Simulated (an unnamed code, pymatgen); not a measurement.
# An unknown phase: cell and symmetry from its lines

The list is the powder pattern of one crystalline phase, taken with neutrons of λ = 2.0775 Å. It contains Pb, Tl and Ba. Its calculated density is 7.61 g/cm³.

Simulated with pymatgen: kinematic powder neutron diffraction, constant wavelength, bound coherent scattering lengths of natural elements, Lorentz factor 1/(sin² θ cos θ), nuclear scattering alone; no thermal factor. Listed are lines of intensity 0.1 or more between 0° and 55°.

| 2θ (°) | d (Å) | I |
| --- | --- | --- |
| 11.023 | 10.8148 | 7.4 |
| 22.151 | 5.4074 | 13.7 |
| 23.997 | 4.9968 | 42.4 |
| 25.332 | 4.7373 | 1.7 |
| 28.757 | 4.1830 | 4.8 |
| 29.895 | 4.0272 | 6.2 |
| 33.494 | 3.6049 | 6.4 |
| 34.246 | 3.5281 | 2.6 |
| 36.081 | 3.3541 | 100.0 |
| 36.596 | 3.3086 | 32.4 |
| 37.521 | 3.2298 | 0.6 |
| 41.164 | 2.9548 | 40.5 |
| 45.188 | 2.7037 | 4.0 |
| 46.199 | 2.6477 | 0.1 |
| 46.966 | 2.6068 | 67.1 |
| 47.722 | 2.5678 | 48.4 |
| 48.656 | 2.5215 | 68.8 |
| 49.135 | 2.4984 | 0.9 |
| 50.668 | 2.4276 | 43.8 |
| 52.022 | 2.3686 | 0.8 |
| 53.207 | 2.3196 | 5.5 |
| 54.791 | 2.2575 | 0.9 |

Find the lattice, the cell and the symmetry.

The lines index on orthorhombic axes, where 1/d² = h²/a² + k²/b² + l²/c². Least squares over the listed lines gives 1/a² = 0.042422, 1/b² = 0.037914 and 1/c² = 0.002138 Å⁻².

| 2θ (°) | 1/d² obs | hkl | 1/d² calc |
| --- | --- | --- | --- |
| 11.023 | 0.00855 | 002 | 0.00855 |
| 22.151 | 0.03420 | 004 | 0.03420 |
| 23.997 | 0.04005 | 011 | 0.04005 |
| 25.332 | 0.04456 | 101 | 0.04456 |
| 28.757 | 0.05715 | 013 | 0.05715 |
| 29.895 | 0.06166 | 103 | 0.06166 |
| 33.494 | 0.07695 | 006 | 0.07695 |
| 34.246 | 0.08034 | 110 | 0.08034 |
| 36.081 | 0.08889 | 112 | 0.08889 |
| 36.596 | 0.09135 | 015 | 0.09135 |
| 37.521 | 0.09586 | 105 | 0.09586 |
| 41.164 | 0.11454 | 114 | 0.11454 |
| 45.188 | 0.13680 | 008 | 0.13680 |
| 46.199 | 0.14265 | 017 | 0.14265 |
| 46.966 | 0.14716 | 107 | 0.14716 |
| 47.722 | 0.15165 | 020 | 0.15166 |
| 48.656 | 0.15729 | 116 | 0.15729 |
| 49.135 | 0.16020 | 022 | 0.16021 |
| 50.668 | 0.16969 | 200 | 0.16969 |
| 52.022 | 0.17824 | 202 | 0.17824 |
| 53.207 | 0.18585 | 024 | 0.18586 |
| 54.791 | 0.19622 | 121 | 0.19622 |

Cell: a = 4.8552 Å, b = 5.1357 Å, c = 21.6295 Å; volume 539.3 Å³. The axes may be named in another order, which changes the symbols below.

All indices obey h+k+l=2n, so the lattice is body-centred (I). The space group sets no further condition on zones or rows. Absences alone leave I222, I2_12_12_1, I2mm, Im2m, Imm2 and Immm; intensities must choose among them.

The cell's mass is ρV/1.6605 = 2470 u, which 2 × Ba3Tl2Pb2 (1235.15 u each) matches.

Structure used (Ba3Tl2Pb2, Immm (no. 71)):

```csv
site,atom,x,y,z
4i,Pb,1/2,1/2,0.8525
4j,Tl,0,1/2,0.9342
4i,Ba,1/2,1/2,0.6827
2b,Ba,1/2,0,0
```

A made-up structure: cell and coordinates come from a PBEsol relaxation of a made-up starting structure.

Run times and hardware (Ba3Tl2Pb2), all on 4 threads of Arm Neoverse V2, shared host:

| program | run | level | atoms | k-mesh | cutoff | wall time |
| --- | --- | --- | --- | --- | --- | --- |
| pymatgen | neutron powder pattern | – | – | – | – | 1.2 s |
| unnamed code | cell relaxation | PBEsol | 7 | 8×8×8 | 420 eV | 1.9 min |

[Logs are printed without paths, hosts, clocks, repeated set-up lines and the standing remarks that a program may print on its own settings, such as how far it seeks lower states.]

[A formula made up here can match a known compound.]
